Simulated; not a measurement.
# Photoemission of amorphous Si3N4, part 3 of 8

Wanted: XPS lines and valence band of amorphous Si3N4, from a random start taken through short hot and cool dynamics.

DFT, PBEsol, plane-wave PAW, scalar-relativistic; PAW set soft_1.

So far. Step 3 (Dynamics at 3500 K): Beyond half the shortest lattice vector, 3.9 Å, g(r) counts periodic images.

## (4) Dynamics at 1925 K

A short run with the thermostat set to 1925 K, starting from rest and too brief to equilibrate, lets it settle further; the cutoff and mesh are cut down, since only a plausible structure is wanted.

The input, input.yaml:

```yaml
crystal:
  lattice:
    - [7.8404173681, 0.0, 0.0]
    - [0.0, 7.8404173681, 0.0]
    - [0.0, 0.0, 7.8404173681]
  atoms:
    - { symbol: Si, position: [0.647346132, 1.086590997, 0.8802850991] }
    - { symbol: Si, position: [0.1248625962, 0.75600833, 0.8680868865] }
    - { symbol: Si, position: [0.3792549656, 0.8737854993, 0.7401273025] }
    - { symbol: Si, position: [0.4850509995, 0.3507029429, 0.0770346482] }
    - { symbol: Si, position: [0.3117744525, 0.4033645526, 0.6945141544] }
    - { symbol: Si, position: [0.4813452236, 0.7400361172, 0.1870552084] }
    - { symbol: Si, position: [0.2088406196, 0.5797349407, 0.0881697978] }
    - { symbol: Si, position: [0.9526918847, 0.9458763197, 0.6706143926] }
    - { symbol: Si, position: [0.5648420179, -0.0828305149, 0.5150633048] }
    - { symbol: Si, position: [0.1761912774, 1.3380921246, 0.3544628094] }
    - { symbol: Si, position: [0.7715060975, 1.1803276503, 0.274771004] }
    - { symbol: Si, position: [0.4938187516, 0.1992072514, 0.4013901318] }
    - { symbol: Si, position: [1.0249631876, 0.4100767866, 0.9752359897] }
    - { symbol: Si, position: [0.2433793329, 0.160786294, -0.0084621408] }
    - { symbol: Si, position: [0.6107023521, 0.5456824414, 0.4457595683] }
    - { symbol: Si, position: [0.83731101, 0.355163953, 0.7022803886] }
    - { symbol: Si, position: [0.7988769281, 0.6869133654, -0.0185321153] }
    - { symbol: Si, position: [0.9759330864, 0.5786193697, 0.3877687514] }
    - { symbol: "N", position: [0.7383597704, 1.1593698289, 0.7034936378] }
    - { symbol: "N", position: [-0.0545071747, 0.9401996489, 0.328464107] }
    - { symbol: "N", position: [0.588864267, -0.1254655697, 0.8349789862] }
    - { symbol: "N", position: [0.3341814912, 0.65348828, 0.7772239366] }
    - { symbol: "N", position: [0.3023997218, 1.215409153, 0.5220157431] }
    - { symbol: "N", position: [0.2288262933, 0.917390638, -0.0215540596] }
    - { symbol: "N", position: [0.1872026762, 0.5078744187, 0.4449819107] }
    - { symbol: "N", position: [0.2939708908, 0.7957235069, 0.1048523262] }
    - { symbol: "N", position: [0.6235661132, 0.3751693136, 0.3106245856] }
    - { symbol: "N", position: [0.6472371582, 1.1520191428, 1.0949435446] }
    - { symbol: "N", position: [0.9055529617, 0.7981246499, -0.1671968508] }
    - { symbol: "N", position: [0.799287904, 0.4848365364, -0.1335764268] }
    - { symbol: "N", position: [0.6260115488, 0.8183174583, 0.0645547158] }
    - { symbol: "N", position: [0.5802030958, 0.7471032105, 0.3540418689] }
    - { symbol: "N", position: [-0.0774855089, 0.6188206629, 0.2011101986] }
    - { symbol: "N", position: [-0.0589982934, 0.8381378651, 0.4456180976] }
    - { symbol: "N", position: [0.4557438879, 0.5346246845, 0.1424692843] }
    - { symbol: "N", position: [0.1523482698, 0.9728185274, 0.6899015741] }
    - { symbol: "N", position: [0.3011933211, 0.21454754, 0.1915373495] }
    - { symbol: "N", position: [0.485699111, 0.4313013431, 0.5707353473] }
    - { symbol: "N", position: [0.0932007309, 0.3508984556, -0.2618792233] }
    - { symbol: "N", position: [0.993677809, 0.2763645507, 0.2534416573] }
    - { symbol: "N", position: [0.4357326154, 0.2493560875, -0.1188593873] }
    - { symbol: "N", position: [0.8036027468, 0.5714193605, 0.5162654289] }
kpoints:
  mp_grid: { grid: [1, 1, 1] }
scf:
  occupations: { method: fermi_dirac, width: 0.1 }
  n_extra_bands: 27
hamiltonian:
  xc: pbesol
  pseudopotentials: { kind: paw, paw: { folder: soft_1 }, xc_functional: pbe }
output:
  forces: true
basis:
  ecutwfc: 320
md:
  timestep: 1.5
  n_steps: 396
  ensemble: nvt_langevin
  temperature: 1925
  seed: 2
```

On the command line:

```
> dft run input.yaml --threads 8 --pin off --max-ram 23552MiB --backend cpu --events-out ev --progress --plain --runs-dir out
```

Numbers of over 12 decimals in the logs are rounded to 6 here.

The program printed:

```text
[...]
Crystal: 42 atoms, lattice volume = 481.967 Å³
Basis set: ecut = 320 eV, 6235 PW (Γ), exchange–correlation on 96×96×96 points (8 copies of the dense FFT grid, shifted against one another)
Bands: 123, of which v1, the nominal top of the filled ones, is band 96 counted from 1 (95 counted from 0)
Symmetry: 1 space group operations
k-points: 1
[...]
SCF iter   1: F=—  HF=-20290.645596 eV  |F-HF|=—  |Δ(HF+E_count)|=         —  Δρ=1.32e-1  dr2=1.19e2  ethr=3.10e-3  ⟨swp⟩=8.0  Hψ=676  notcnv=0
[...]
SCF iter  14: F=-20262.216748 eV  HF=-20262.216748 eV  |F-HF|=5.53e-9  |Δ(HF+E_count)|=   3.26e-9  Δρ=1.11e-6  dr2=1.52e-8  ethr=2.19e-11  ⟨swp⟩=4.0  Hψ=418  notcnv=0
SCF 1 converged in 14 iterations: F = -20262.216748 eV  dr2 = 1.52e-8
[...]
md step     0: t =     0.00 fs  T =     0.0 K  F+E_penalty+E_count = -20262.21674761 eV  E_kin = 0.000000 eV  (14 SCF iters)
[...]
SCF iter   9: F=-20262.783428 eV  HF=-20262.783428 eV  |F-HF|=3.19e-8  |Δ(HF+E_count)|=   2.98e-8  Δρ=2.31e-6  dr2=4.18e-8  ethr=2.19e-11  ⟨swp⟩=3.0  Hψ=524  notcnv=0
SCF 2 converged in 9 iterations: F = -20262.783428 eV  dr2 = 4.18e-8
md step     1: t =     1.50 fs  T =   167.9 K  F+E_penalty+E_count = -20262.78342810 eV  E_kin = 0.911561 eV  (9 SCF iters)
[...]
SCF iter  10: F=-20264.303328 eV  HF=-20264.303328 eV  |F-HF|=1.86e-8  |Δ(HF+E_count)|=   2.80e-8  Δρ=2.03e-6  dr2=2.69e-8  ethr=2.19e-11  ⟨swp⟩=4.0  Hψ=410  notcnv=0
SCF 3 converged in 10 iterations: F = -20264.303328 eV  dr2 = 2.69e-8
md step     2: t =     3.00 fs  T =   513.4 K  F+E_penalty+E_count = -20264.30332796 eV  E_kin = 2.786940 eV  (10 SCF iters)
[... from here on, the SCF cycles and remarks between the steps are left out ...]
md step     3: t =     4.50 fs  T =   997.8 K  F+E_penalty+E_count = -20266.40831920 eV  E_kin = 5.417151 eV  (10 SCF iters)
md step     4: t =     6.00 fs  T =  1379.0 K  F+E_penalty+E_count = -20268.59264915 eV  E_kin = 7.486341 eV  (10 SCF iters)
md step     5: t =     7.50 fs  T =  1647.9 K  F+E_penalty+E_count = -20270.47659774 eV  E_kin = 8.946498 eV  (8 SCF iters)
md step     6: t =     9.00 fs  T =  1947.5 K  F+E_penalty+E_count = -20271.96925295 eV  E_kin = 10.572567 eV  (8 SCF iters)
md step     7: t =    10.50 fs  T =  2143.1 K  F+E_penalty+E_count = -20273.08746614 eV  E_kin = 11.634497 eV  (8 SCF iters)
md step     8: t =    12.00 fs  T =  2305.2 K  F+E_penalty+E_count = -20273.81049781 eV  E_kin = 12.514552 eV  (8 SCF iters)
md step     9: t =    13.50 fs  T =  2485.3 K  F+E_penalty+E_count = -20274.10648971 eV  E_kin = 13.492726 eV  (7 SCF iters)
md step    10: t =    15.00 fs  T =  2470.9 K  F+E_penalty+E_count = -20274.00182718 eV  E_kin = 13.414315 eV  (10 SCF iters)
md step    11: t =    16.50 fs  T =  2396.6 K  F+E_penalty+E_count = -20273.63615424 eV  E_kin = 13.010818 eV  (7 SCF iters)
md step    12: t =    18.00 fs  T =  2238.0 K  F+E_penalty+E_count = -20273.10685513 eV  E_kin = 12.149928 eV  (8 SCF iters)
md step    13: t =    19.50 fs  T =  2150.6 K  F+E_penalty+E_count = -20272.60468410 eV  E_kin = 11.675254 eV  (8 SCF iters)
md step    14: t =    21.00 fs  T =  2090.7 K  F+E_penalty+E_count = -20272.33371220 eV  E_kin = 11.350336 eV  (9 SCF iters)
md step    15: t =    22.50 fs  T =  2085.5 K  F+E_penalty+E_count = -20272.37784867 eV  E_kin = 11.321809 eV  (9 SCF iters)
md step    16: t =    24.00 fs  T =  2215.8 K  F+E_penalty+E_count = -20272.72394145 eV  E_kin = 12.029617 eV  (8 SCF iters)
md step    17: t =    25.50 fs  T =  2447.4 K  F+E_penalty+E_count = -20273.30512087 eV  E_kin = 13.286570 eV  (9 SCF iters)
md step    18: t =    27.00 fs  T =  2485.0 K  F+E_penalty+E_count = -20273.84159925 eV  E_kin = 13.490891 eV  (8 SCF iters)
md step    19: t =    28.50 fs  T =  2451.6 K  F+E_penalty+E_count = -20274.13358264 eV  E_kin = 13.309269 eV  (8 SCF iters)
md step    20: t =    30.00 fs  T =  2497.2 K  F+E_penalty+E_count = -20274.25928801 eV  E_kin = 13.557163 eV  (10 SCF iters)
md step    21: t =    31.50 fs  T =  2514.8 K  F+E_penalty+E_count = -20274.26422571 eV  E_kin = 13.652618 eV  (8 SCF iters)
md step    22: t =    33.00 fs  T =  2615.3 K  F+E_penalty+E_count = -20274.09321193 eV  E_kin = 14.198118 eV  (8 SCF iters)
md step    23: t =    34.50 fs  T =  2587.6 K  F+E_penalty+E_count = -20273.70171815 eV  E_kin = 14.047647 eV  (8 SCF iters)
md step    24: t =    36.00 fs  T =  2584.3 K  F+E_penalty+E_count = -20273.15870070 eV  E_kin = 14.030113 eV  (8 SCF iters)
md step    25: t =    37.50 fs  T =  2391.1 K  F+E_penalty+E_count = -20272.61733131 eV  E_kin = 12.980933 eV  (8 SCF iters)
md step    26: t =    39.00 fs  T =  2318.2 K  F+E_penalty+E_count = -20272.23747946 eV  E_kin = 12.585151 eV  (8 SCF iters)
md step    27: t =    40.50 fs  T =  2189.0 K  F+E_penalty+E_count = -20272.05087220 eV  E_kin = 11.883990 eV  (9 SCF iters)
md step    28: t =    42.00 fs  T =  2210.6 K  F+E_penalty+E_count = -20272.08284457 eV  E_kin = 12.000926 eV  (8 SCF iters)
md step    29: t =    43.50 fs  T =  2249.5 K  F+E_penalty+E_count = -20272.29684496 eV  E_kin = 12.212288 eV  (9 SCF iters)
md step    30: t =    45.00 fs  T =  2241.0 K  F+E_penalty+E_count = -20272.54171974 eV  E_kin = 12.166429 eV  (12 SCF iters)
md step    31: t =    46.50 fs  T =  2196.5 K  F+E_penalty+E_count = -20272.73393267 eV  E_kin = 11.924886 eV  (8 SCF iters)
md step    32: t =    48.00 fs  T =  2143.2 K  F+E_penalty+E_count = -20272.89696706 eV  E_kin = 11.635347 eV  (9 SCF iters)
md step    33: t =    49.50 fs  T =  2220.1 K  F+E_penalty+E_count = -20273.03637739 eV  E_kin = 12.052874 eV  (8 SCF iters)
md step    34: t =    51.00 fs  T =  2128.0 K  F+E_penalty+E_count = -20273.13897933 eV  E_kin = 11.552656 eV  (9 SCF iters)
md step    35: t =    52.50 fs  T =  2168.8 K  F+E_penalty+E_count = -20273.27298102 eV  E_kin = 11.774193 eV  (10 SCF iters)
md step    36: t =    54.00 fs  T =  2131.3 K  F+E_penalty+E_count = -20273.44835339 eV  E_kin = 11.570875 eV  (9 SCF iters)
md step    37: t =    55.50 fs  T =  2256.5 K  F+E_penalty+E_count = -20273.67540780 eV  E_kin = 12.250508 eV  (9 SCF iters)
md step    38: t =    57.00 fs  T =  2275.7 K  F+E_penalty+E_count = -20273.93922649 eV  E_kin = 12.354593 eV  (10 SCF iters)
md step    39: t =    58.50 fs  T =  2305.5 K  F+E_penalty+E_count = -20274.15568095 eV  E_kin = 12.516246 eV  (9 SCF iters)
[...]
md step    51: t =    76.50 fs  T =  2009.4 K  F+E_penalty+E_count = -20273.53121750 eV  E_kin = 10.908642 eV  (8 SCF iters)
md step    52: t =    78.00 fs  T =  1987.7 K  F+E_penalty+E_count = -20273.63980289 eV  E_kin = 10.791014 eV  (8 SCF iters)
md step    53: t =    79.50 fs  T =  1998.1 K  F+E_penalty+E_count = -20273.96827263 eV  E_kin = 10.847774 eV  (9 SCF iters)
md step    54: t =    81.00 fs  T =  2067.9 K  F+E_penalty+E_count = -20274.61859590 eV  E_kin = 11.226277 eV  (9 SCF iters)
md step    55: t =    82.50 fs  T =  2131.3 K  F+E_penalty+E_count = -20275.45347621 eV  E_kin = 11.570673 eV  (8 SCF iters)
md step    56: t =    84.00 fs  T =  2380.1 K  F+E_penalty+E_count = -20276.25954025 eV  E_kin = 12.921414 eV  (8 SCF iters)
md step    57: t =    85.50 fs  T =  2556.8 K  F+E_penalty+E_count = -20276.80431455 eV  E_kin = 13.880596 eV  (8 SCF iters)
md step    58: t =    87.00 fs  T =  2651.7 K  F+E_penalty+E_count = -20276.96193028 eV  E_kin = 14.395712 eV  (8 SCF iters)
md step    59: t =    88.50 fs  T =  2711.4 K  F+E_penalty+E_count = -20276.80703847 eV  E_kin = 14.719911 eV  (9 SCF iters)
md step    60: t =    90.00 fs  T =  2727.6 K  F+E_penalty+E_count = -20276.49328776 eV  E_kin = 14.807661 eV  (11 SCF iters)
md step    61: t =    91.50 fs  T =  2616.4 K  F+E_penalty+E_count = -20276.27509085 eV  E_kin = 14.204324 eV  (8 SCF iters)
SCF iter   1: F=—  HF=-20276.279997 eV  |F-HF|=—  |Δ(HF+E_count)|=         —  Δρ=1.25e-3  dr2=5.74e-3  ethr=2.90e-5  ⟨swp⟩=5.0  Hψ=374  notcnv=0  defer=12
[...]
SCF iter   8: F=-20276.278825 eV  HF=-20276.278826 eV  |F-HF|=1.76e-8  |Δ(HF+E_count)|=   2.37e-9  Δρ=2.77e-6  dr2=3.63e-8  ethr=2.19e-11  ⟨swp⟩=4.0  Hψ=412  notcnv=0
SCF 63 converged in 8 iterations: F = -20276.278825 eV  dr2 = 3.63e-8
[...]
md step    62: t =    93.00 fs  T =  2562.2 K  F+E_penalty+E_count = -20276.27882548 eV  E_kin = 13.910009 eV  (8 SCF iters)
SCF iter   1: F=—  HF=-20276.436820 eV  |F-HF|=—  |Δ(HF+E_count)|=         —  Δρ=1.24e-3  dr2=4.98e-3  ethr=2.99e-5  ⟨swp⟩=6.0  Hψ=355  notcnv=0  defer=13
[...]
SCF iter   4: F=—  HF=-20276.435475 eV  |F-HF|=—  |Δ(HF+E_count)|=   5
```

Wall time 8.1 min (8 threads of Arm Neoverse N1, shared host); peak memory 0.49 GiB; 53 min of CPU time.

Rows from the run:

| time (fs) | T (K) | potential (meV/atom) |
| --- | --- | --- |
| 0.0 | 0 | 0.0 |
| 39.0 | 2318 | -238.6 |
| 79.5 | 1998 | -279.8 |
| 118.5 | 2178 | -331.1 |
| 159.0 | 2212 | -379.8 |
| 198.0 | 2506 | -417.7 |
| 237.0 | 1778 | -383.3 |
| 277.5 | 2272 | -410.5 |
| 316.5 | 2021 | -457.1 |
| 357.0 | 1832 | -454.1 |
| 396.0 | 1726 | -404.3 |
| 435.0 | 2501 | -501.8 |
| 475.5 | 2020 | -453.3 |
| 514.5 | 1811 | -447.7 |
| 555.0 | 1838 | -483.8 |
| 594.0 | 2013 | -539.8 |

Mean square displacement at the end: Si 0.91 Å², N 0.60 Å².

From the last frames. The pair distribution g(r) by r; read off at these points:

| r (Å) | N–N | N–Si | Si–Si |
| --- | --- | --- | --- |
| 0.03 | 0 | 0 | 0 |
| 0.17 | 0 | 0 | 0 |
| 0.31 | 0 | 0 | 0 |
| 0.45 | 0 | 0 | 0 |
| 0.65 | 0 | 0 | 0 |
| 0.79 | 0 | 0 | 0 |
| 0.93 | 0 | 0 | 0 |
| 1.06 | 0 | 0 | 0 |
| 1.20 | 0.337 | 0 | 0 |
| 1.34 | 0.678 | 0 | 0 |
| 1.47 | 0 | 0 | 0 |
| 1.61 | 0 | 2.24 | 0 |
| 1.82 | 0 | 6.61 | 0 |
| 1.96 | 0 | 1.18 | 0 |
| 2.09 | 0 | 0.296 | 0 |
| 2.23 | 0 | 0.358 | 1.48 |
| 2.37 | 0.520 | 0.144 | 0.616 |
| 2.50 | 0.813 | 0.0774 | 1.65 |
| 2.64 | 1.43 | 0.301 | 1.79 |
| 2.85 | 3.02 | 0.359 | 2.13 |
| 2.98 | 3.00 | 0.563 | 1.31 |
| 3.12 | 1.92 | 0.813 | 1.51 |
| 3.26 | 2.01 | 0.990 | 1.38 |
| 3.40 | 0.673 | 0.505 | 1.38 |
| 3.53 | 0.991 | 1.49 | 1.00 |
| 3.67 | 0.558 | 1.09 | 0.833 |
| 3.88 | 0.291 | 1.23 | 0.574 |
| 4.01 | 0.603 | 1.99 | 0.670 |
| 4.15 | 0.592 | 1.30 | 0.901 |
| 4.29 | 0.581 | 1.52 | 1.38 |
| 4.42 | 0.669 | 1.12 | 1.26 |
| 4.56 | 0.886 | 1.17 | 1.33 |
| 4.70 | 1.51 | 0.916 | 0.606 |
| 4.84 | 1.21 | 0.408 | 0.885 |
| 5.04 | 1.44 | 0.655 | 0.865 |
| 5.11 | 1.49 | 0.539 | 1.27 |
| 5.18 | 1.45 | 0.838 | 1.27 |
| 5.32 | 1.03 | 0.973 | 0.748 |
| 5.45 | 1.17 | 0.876 | 1.13 |

Beyond half the shortest lattice vector, 3.9 Å, g(r) counts periodic images.

This step gave:

```
free energy             : -20284.8864 eV
energy at zero smearing : -20284.7577 eV
smearing term TS        : 0.2574 eV
Fermi energy            : 7.848 eV
gap by band count       : 0.1322 eV
```

(Continued in part 4 of 8.)

[Logs are printed without paths, hosts, clocks, repeated set-up lines and the standing remarks that a program may print on its own settings, such as how far it seeks lower states.]

[Hosts, paths, dates, database ids (printed as entryN), source tags and the programs' standing remarks are cut or masked in the printed files.]

[Maps of the electrostatic potential energy from the program leave out the sawtooth potential of an applied field or a dipole correction, so their vacuum need not be flat; work functions include it.]
